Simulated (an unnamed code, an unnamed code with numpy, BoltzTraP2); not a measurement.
# Carriers in CeBeN2 (invented, started as alpha-NaFeO2), part 3 of 3

Wanted: the gap, valleys, effective masses and constant-relaxation-time transport of CeBeN2 (invented, started as alpha-NaFeO2).

unnamed code; DFT LDA, scalar-relativistic, plane waves, PAW.

So far, hole density-of-states mass at 300 K (m_e): step 10 (transport from the interpolated bands) 1.97.

## Step 11: The same bands in BoltzTraP2

A public code on the same bands checks the own sums.

This step: DFT LDA, scalar-relativistic, plane waves, PAW; rigid bands, constant relaxation time (BoltzTraP2 26.3.1).

Run with:

```
$ btp2 -vv -n 2 interpolate -m 5 -e -0.1 -E 0.1 boltztrap.boltztrap
$ btp2 -vv -n 2 integrate interpolation.bt2 300:1000:300
```

The job ended after 6.1 s (2 threads of Arm Neoverse V2, shared host; peak memory 0.71 GiB; 7.5 s of CPU time).

Resolved: 1.6 or more steps of the interpolation mesh to the thermal or Fermi wavevector, and some 400 points in the thermal shell; interpolated between the rows of .condtens and .halltens to the stated doping; y agrees with x. Transport, by row:

```
T (K)  doping (cm^-3, + holes)  mu - E_VBM (eV)  S x (uV/K)  S z (uV/K)  sigma/tau x (1/(Ω m s))  sigma/tau z (1/(Ω m s))  kappa_e/tau x (W/(m K s))  kappa_e/tau z (W/(m K s))  R_H xyz, B along z (cm³/C)  resolved by the mesh
  300                 -1.00e21           0.6286        -210      -195.5                  2.95e18                  6.31e18                    1.53e13                    2.89e13                    -0.00595                   yes
  300                 -3.00e20           0.5904      -312.8      -298.8                  8.74e17                  1.91e18                    4.30e12                    8.24e12                     -0.0199                   yes
  300                 -1.00e20           0.5601      -407.2      -393.3                  2.90e17                  6.39e17                    1.41e12                    2.70e12                     -0.0595                   yes
  300                 -3.00e19           0.5283      -510.8      -497.1                  8.70e16                  1.92e17                    4.20e11                    8.07e11                      -0.198                   yes
  300                 -1.00e19           0.4997      -605.5      -591.7                  2.90e16                  6.40e16                    1.40e11                    2.69e11                      -0.594                   yes
  300                 -1.00e18           0.4401      -803.7      -790.1                  2.90e15                  6.40e15                    1.39e10                    2.67e10                       -5.95                   yes
  300                  1.00e18           0.1096       590.1       601.3                  4.10e16                  2.30e16                    2.68e11                    1.60e11                        5.62                   yes
  300                  1.00e19           0.0489       393.4       404.4                  4.09e17                  2.31e17                    2.70e12                    1.62e12                       0.561                   yes
  300                  3.00e19           0.0181       302.4       312.8                  1.22e18                  6.96e17                    8.17e12                    4.92e12                       0.186                   yes
  300                  1.00e20          -0.0211       210.6         219                  4.02e18                  2.34e18                    2.77e13                    1.72e13                      0.0549                   yes
  300                  3.00e20          -0.0684       142.7       151.7                  1.17e19                  7.00e18                    8.51e13                    5.56e13                      0.0175                    no
  300                  1.00e21          -0.1413        98.2       112.7                  3.62e19                  2.36e19                    2.65e14                    1.80e14                     0.00482                   yes
  600                 -1.00e21           0.5798        -274      -248.5                  2.95e18                  5.46e18                    2.67e13                    3.67e13                    -0.00509                   yes
  600                 -3.00e20           0.5116      -376.6      -352.2                  8.85e17                  1.67e18                    8.46e12                    1.13e13                     -0.0171                   yes
  600                 -1.00e20           0.4532      -464.5      -444.7                  2.96e17                  5.60e17                    4.52e12                    4.86e12                     -0.0483                   yes
  600                 -3.00e19           0.3905      -496.2      -523.3                  9.38e16                  1.72e17                    6.93e12                    5.13e12                     -0.0413                   yes
  600                 -1.00e19           0.3353      -195.6      -442.6                  4.51e16                  6.73e16                    1.31e13                    1.07e13                        1.13                   yes
  600                 -1.00e18           0.2643       504.4       275.2                  6.49e16                  5.12e16                    9.65e12                    1.40e13                        2.56                   yes
  600                  1.00e18           0.2356       572.1       479.2                  1.04e17                  7.15e16                    6.88e12                    1.06e13                        1.76                    no
  600                  1.00e19           0.1645       515.1       525.8                  3.90e17                  2.49e17                    6.59e12                    6.35e12                       0.489                   yes
  600                  3.00e19           0.1083       428.5       446.5                  1.12e18                  7.17e17                    1.53e13                    1.13e13                       0.169                   yes
  600                  1.00e20           0.0425       329.7       348.5                  3.71e18                  2.38e18                    4.86e13                    3.43e13                      0.0505                   yes
  600                  3.00e20           -0.024       245.2       263.7                  1.09e19                  7.18e18                    1.41e14                    9.97e13                      0.0164                   yes
  600                  1.00e21           -0.113         165       181.6                  3.48e19                  2.43e19                    4.25e14                    3.06e14                     0.00465                   yes
  900                 -1.00e21           0.5076      -301.5      -274.6                  2.62e18                  4.23e18                    6.32e13                    5.38e13                    -0.00426                   yes
  900                 -3.00e20           0.4104      -291.1      -327.2                  8.91e17                  1.37e18                    1.09e14                    8.23e13                     0.00692                   yes
  900                 -1.00e20           0.3294          50      -146.7                  5.67e17                  6.68e17                    1.65e14                    1.56e14                       0.131                   yes
  900                 -3.00e19           0.2669       349.7       198.8                  7.58e17                  6.51e17                    1.29e14                    1.63e14                       0.175                   yes
  900                 -1.00e19           0.2431       401.1       301.8                  9.46e17                  7.50e17                    1.09e14                    1.45e14                       0.153                   yes
  900                 -1.00e18           0.2298       416.1       342.5                  1.09e18                  8.35e17                    9.93e13                    1.33e14                       0.138                    no
  900                  1.00e18           0.2272       417.8       348.8                  1.12e18                  8.55e17                    9.76e13                    1.31e14                       0.134                    no
  900                  1.00e19           0.2141       424.3         376                  1.30e18                  9.67e17                    8.97e13                    1.19e14                       0.118                   yes
  900                  3.00e19             0.19       423.3       402.8                  1.72e18                  1.24e18                    7.98e13                    1.01e14                      0.0915                   yes
  900                  1.00e20           0.1257       380.1       390.1                  3.74e18                  2.64e18                    8.50e13                    8.25e13                      0.0428                   yes
  900                  3.00e20           0.0396       300.5       317.1                  1.03e19                  7.32e18                    1.77e14                    1.37e14                      0.0152                   yes
  900                  1.00e21          -0.0732       208.1       223.4                  3.31e19                  2.43e19                    5.33e14                    4.00e14                      0.0044                   yes
```

Where its mesh resolves the carriers it lies within 13 µV/K of the own sums, in the mean over directions.

## Step 12: What came out

| Quantity | Value |
| --- | --- |
| gap | 0.627 eV, indirect |
| valence-band maximum | L |
| conduction-band minimum | k = (0.38, 0.52, 0.52) |
| electron masses (mₑ) | 3.54, 7.36, 17.1 |
| electron valleys | 6 |
| hole masses (mₑ) | 0.434, 0.831, 1.92 |
| hole valleys | 3 |
| Seebeck coefficient at 300 K, n-type 1e19 cm⁻³ (x, y, z) | -608, -608, -594 µV/K |
| Seebeck coefficient at 300 K, p-type 1e19 cm⁻³ (x, y, z) | 393, 393, 400 µV/K |

CeBeN2 (invented, started as alpha-NaFeO2) has an indirect gap of 0.63 eV at this level, from L to k = (0.38, 0.52, 0.52), with conductivity masses of 6.3 mₑ (from the curvature) for electrons and 0.74 mₑ for holes. The conduction valley is strongly anisotropic: its heaviest mass is 4.8 times its lightest. At 1e20 cm⁻³ and 300 K the power factor over τ is larger for holes, by a factor of 2.4; equal relaxation times are assumed, which favours heavy bands. At low doping and high temperature, carriers excited across this gap cut the Seebeck coefficient and raise the Lorenz number. BoltzTraP2 and the finer own interpolation differ by 1 µV/K in the median over 32 shared points, 12 at most. Between 1e17 and 1e18 cm⁻³ the Seebeck coefficient of holes falls by 198 µV/K, the (k/e) ln 10 = 198 µV/K a decade of a non-degenerate gas. At 300 K and 1e18 cm⁻³ the holes give a Lorenz number of 2.19e-8 V²/K², against 1.86e-8 for one parabolic band: non-parabolic or further bands raise it, and so does an edge that the interpolation resolves poorly, so the value is rough. At 300 K and 1e18 cm⁻³ the electrons give a Lorenz number of 1.49e-8 V²/K², against 1.86e-8 for one parabolic band: bands that are flat along one direction or narrow against kT pull it down (1.49e-8 in two dimensions). Semilocal functionals usually give gaps that are too small, and light masses that are too light along with them. Spin–orbit coupling is left out, which can shift and split bands of the heavier elements. The run has no spin, although the cell holds d or f elements that can carry moments. The structure was built on a prototype and is not known to exist; its stability against other structures was not tested. A zone-centre mode is imaginary: this structure is unstable and would distort. An elastic constant combination is negative: this structure is mechanically unstable. A valley off the symmetry points is so flat that its masses mean little at room temperature.

[Launcher and loader lines and one remark on files are left out of these logs.]

[Logs are printed without paths, hosts, clocks, repeated set-up lines and the standing remarks that a program may print on its own settings, such as how far it seeks lower states.]

[Hosts, paths, dates, database ids (printed as entryN), source tags and the programs' standing remarks are cut or masked in the printed files.]
